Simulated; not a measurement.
# Simulated STM of Cu(110)-(1x2)-F, hollow site, part 2 of 2

What would an STM show on Cu(110)-(1x2)-F, hollow site at several biases?

Plane-wave DFT, PBE, built-in PAW (the session's first sound run).

So far. Step 2 (Relaxation): The work function of the upper face is 5.15 eV. Step 3 (Band densities for the images): Over the biases and setpoints the corrugation runs from 0.033 to 0.67 Å.

## (5) A changed input

Another changed input: it repeats the earlier run that gave the images with scf.n_extra_bands from 23 to 2, scf.eigensolver.kind to davidson and basis.precision to f64; its output block differs too.

Contents of input.yaml:

```yaml
crystal:
  lattice:
    - [7.22, 0.0, 0.0]
    - [0.0, 2.5526554801, 0.0]
    - [0.0, 0.0, 22.6053109602]
  atoms:
    - { symbol: Cu, position: [0.0, 0.0, 0.3760178312] }
    - { symbol: Cu, position: [0.5, 0.0, 0.3760178312] }
    - { symbol: Cu, position: [0.25, 0.5, 0.4324792416] }
    - { symbol: Cu, position: [0.75, 0.5, 0.4324792416] }
    - { symbol: Cu, position: [-0.00958761, 0.0, 0.4908584267] }
    - { symbol: Cu, position: [0.50958761, 0.0, 0.4908584267] }
    - { symbol: Cu, position: [0.25, 0.5, 0.5399077957] }
    - { symbol: Cu, position: [0.75, 0.5, 0.5545893432] }
    - { symbol: Cu, position: [0.0121592149, 0.0, 0.6034426743] }
    - { symbol: Cu, position: [0.4878407851, 0.0, 0.6034426743] }
    - { symbol: F, position: [0.25, 0.5, 0.64076094] }
kpoints:
  mp_grid: { grid: [8, 24, 1] }
hamiltonian:
  xc: pbe
scf:
  occupations: { method: fermi_dirac, width: 0.05 }
  convergence: { dr2_threshold: 1.0e-09 }
  n_extra_bands: 2
  eigensolver: { kind: davidson }
efield:
  axis: 3
  dipole_correction: true
  ramp_position: 0.97
  ramp_width: 0.06
output:
  band_densities: [{ e_range: [-0.5, 0] }, { e_range: [0, 0.5] }]
  write_potential: true
  write_density: true
  volumetric_format: npy
basis:
  ecutwfc: "600 eV"
  precision: f64
```

On the command line:

```bash
> dft run input.yaml --threads 4 --pin off --max-ram 6144MiB --backend cpu --events-out ev --progress --plain --runs-dir out
```

The job ended after 11 min (4 threads of Arm Neoverse V2, shared host; peak memory 4.6 GiB).

Tip height over the top atom over a1 and a2. Constant current at the density 5.099e-06 e/Å^3, sample bias -0.5 V.

Values in Å, 12 rows by 16 columns, each cell a mean:
```
3.02 3.01 3.01 3.01 3.01 3.01 3.01 3.02 3.01 3.00 2.97 2.95 2.94 2.96 2.99 3.01
3.02 3.02 3.02 3.02 3.02 3.02 3.02 3.02 3.01 3.00 2.97 2.94 2.94 2.95 2.98 3.01
3.02 3.02 3.02 3.03 3.03 3.03 3.02 3.02 3.01 2.99 2.97 2.94 2.93 2.95 2.98 3.00
3.02 3.02 3.03 3.04 3.04 3.04 3.03 3.02 3.01 2.99 2.96 2.94 2.93 2.95 2.98 3.00
3.02 3.03 3.04 3.05 3.05 3.04 3.03 3.02 3.01 2.99 2.96 2.94 2.93 2.95 2.98 3.00
3.02 3.03 3.04 3.05 3.05 3.05 3.04 3.02 3.01 2.99 2.96 2.93 2.93 2.94 2.97 3.00
3.02 3.03 3.04 3.05 3.05 3.05 3.03 3.02 3.01 2.99 2.96 2.93 2.93 2.95 2.98 3.00
3.02 3.03 3.04 3.04 3.05 3.04 3.03 3.02 3.01 2.99 2.96 2.94 2.93 2.95 2.98 3.00
3.02 3.02 3.03 3.03 3.03 3.03 3.03 3.02 3.01 2.99 2.97 2.94 2.93 2.95 2.98 3.00
3.02 3.02 3.02 3.02 3.02 3.02 3.02 3.02 3.01 3.00 2.97 2.94 2.94 2.95 2.98 3.01
3.02 3.01 3.01 3.01 3.01 3.01 3.01 3.02 3.01 3.00 2.97 2.95 2.94 2.96 2.98 3.01
3.02 3.01 3.01 3.01 3.01 3.01 3.01 3.02 3.01 3.00 2.97 2.95 2.94 2.96 2.99 3.01
```
Columns: a1 from 0 to 0.967; rows upwards: a2 from 0 to 0.958.

Tip height over the top atom over a1 and a2. Constant current at the density 3.711e-06 e/Å^3, sample bias +0.5 V.

Values in Å, 12 rows by 16 columns, each cell a mean:
```
3.017 2.996 2.973 2.959 2.956 2.965 2.983 3.007 3.023 3.019 2.998 2.975 2.968 2.985 3.010 3.024
3.019 3.000 2.982 2.971 2.969 2.975 2.990 3.010 3.023 3.018 2.997 2.972 2.966 2.983 3.009 3.023
3.020 3.007 2.995 2.989 2.987 2.991 2.999 3.013 3.023 3.017 2.994 2.969 2.962 2.979 3.006 3.022
3.022 3.014 3.007 3.006 3.005 3.006 3.010 3.018 3.023 3.015 2.991 2.965 2.958 2.975 3.003 3.021
3.023 3.019 3.017 3.018 3.019 3.017 3.017 3.021 3.024 3.013 2.988 2.962 2.954 2.973 3.001 3.020
3.025 3.022 3.021 3.025 3.026 3.023 3.021 3.023 3.024 3.012 2.987 2.960 2.953 2.971 3.000 3.020
3.024 3.021 3.020 3.023 3.024 3.021 3.019 3.023 3.024 3.013 2.987 2.961 2.953 2.972 3.000 3.020
3.023 3.017 3.013 3.013 3.013 3.012 3.014 3.020 3.024 3.014 2.989 2.963 2.956 2.974 3.002 3.020
3.021 3.010 3.001 2.997 2.997 2.999 3.005 3.016 3.023 3.016 2.992 2.967 2.960 2.977 3.005 3.022
3.019 3.003 2.988 2.980 2.978 2.983 2.994 3.011 3.023 3.018 2.995 2.971 2.964 2.981 3.007 3.023
3.018 2.998 2.977 2.964 2.962 2.969 2.986 3.008 3.023 3.019 2.998 2.974 2.967 2.984 3.009 3.024
3.017 2.995 2.972 2.957 2.953 2.962 2.982 3.006 3.023 3.020 2.999 2.975 2.969 2.985 3.010 3.024
```
Columns: a1 from 0 to 0.967; rows upwards: a2 from 0 to 0.958.

| quantity | this run | earlier run | difference |
| --- | --- | --- | --- |
| work function, upper face (eV) | 5.145 | 5.145 | -4.5e-5 |
| work function, lower face (eV) | 4.396 | 4.396 | -2.0e-5 |
| dipole along the normal (e·Å) | -0.07628 | -0.07628 | 2.5e-6 |
| decay constant at -0.5 V (Å⁻¹) | 1.292 | 1.292 | -7.7e-7 |
| corrugation at -0.5 V, setpoint from 3 Å (Å) | 0.1321 | 0.1321 | 6.5e-7 |
| decay constant at +0.5 V (Å⁻¹) | 1.298 | 1.298 | -3.4e-6 |
| corrugation at +0.5 V, setpoint from 3 Å (Å) | 0.07722 | 0.07722 | 5.9e-7 |

Nothing in the table moves by 0.01 in its unit (for the dipole 0.5 % and 5e-5 e·Å).

## (6) What came out

```yaml
work_function: 5.15 eV
filled_states_sample_bias_minus_0p1_v_setpoint_the_mean_density_at_3_a: corrugation 0.10 Å, highest over F
filled_states_sample_bias_minus_0p1_v_setpoint_the_mean_density_at_4p5_a: corrugation 0.074 Å, highest over F
filled_states_sample_bias_minus_0p5_v_setpoint_the_mean_density_at_3_a: corrugation 0.13 Å, highest over F
filled_states_sample_bias_minus_0p5_v_setpoint_the_mean_density_at_4p5_a: corrugation 0.13 Å, highest over F
filled_states_sample_bias_minus_1_v_setpoint_the_mean_density_at_3_a: corrugation 0.11 Å, highest over Cu
filled_states_sample_bias_minus_1_v_setpoint_the_mean_density_at_4p5_a: corrugation 0.033 Å, highest 0.7 Å off the nearest upper atom (Cu)
empty_states_sample_bias_plus_0p1_v_setpoint_the_mean_density_at_3_a: corrugation 0.18 Å, highest 1.3 Å off the nearest upper atom (F)
empty_states_sample_bias_plus_0p1_v_setpoint_the_mean_density_at_4p5_a: corrugation 0.15 Å, highest over F
empty_states_sample_bias_plus_0p5_v_setpoint_the_mean_density_at_3_a: corrugation 0.077 Å, highest over F
empty_states_sample_bias_plus_0p5_v_setpoint_the_mean_density_at_4p5_a: corrugation 0.068 Å, highest over F
empty_states_sample_bias_plus_1_v_setpoint_the_mean_density_at_3_a: corrugation 0.62 Å, highest 1.3 Å off the nearest upper atom (Cu)
empty_states_sample_bias_plus_1_v_setpoint_the_mean_density_at_4p5_a: corrugation 0.67 Å, highest 1.3 Å off the nearest upper atom (Cu)
```

What this shows: The bright spots lie over F or, by bias and height, over Cu or, by bias and height, over a point to the side of Cu in the filled states and over a site between the upper atoms or, by bias and height, over F in the empty states, with corrugations from 0.033 to 0.67 Å. Between 3 and 5 Å the density falls as exp(−2κz) with κ from 1.19 to 1.30 Å⁻¹, so the current drops by a factor of 11 to 13 per ångström. Windows of 0.1 eV or less hold few states of the mesh, so their images are sensitive to sampling. The Tersoff-Hamann model takes an s-wave tip and leaves out forces between tip and sample. The in-plane cell was held at the value typed in, not relaxed.

[Logs are printed without paths, hosts, clocks, repeated set-up lines and the standing remarks that a program may print on its own settings, such as how far it seeks lower states.]

[Hosts, paths, dates, database ids (printed as entryN), source tags and the programs' standing remarks are cut or masked in the printed files.]
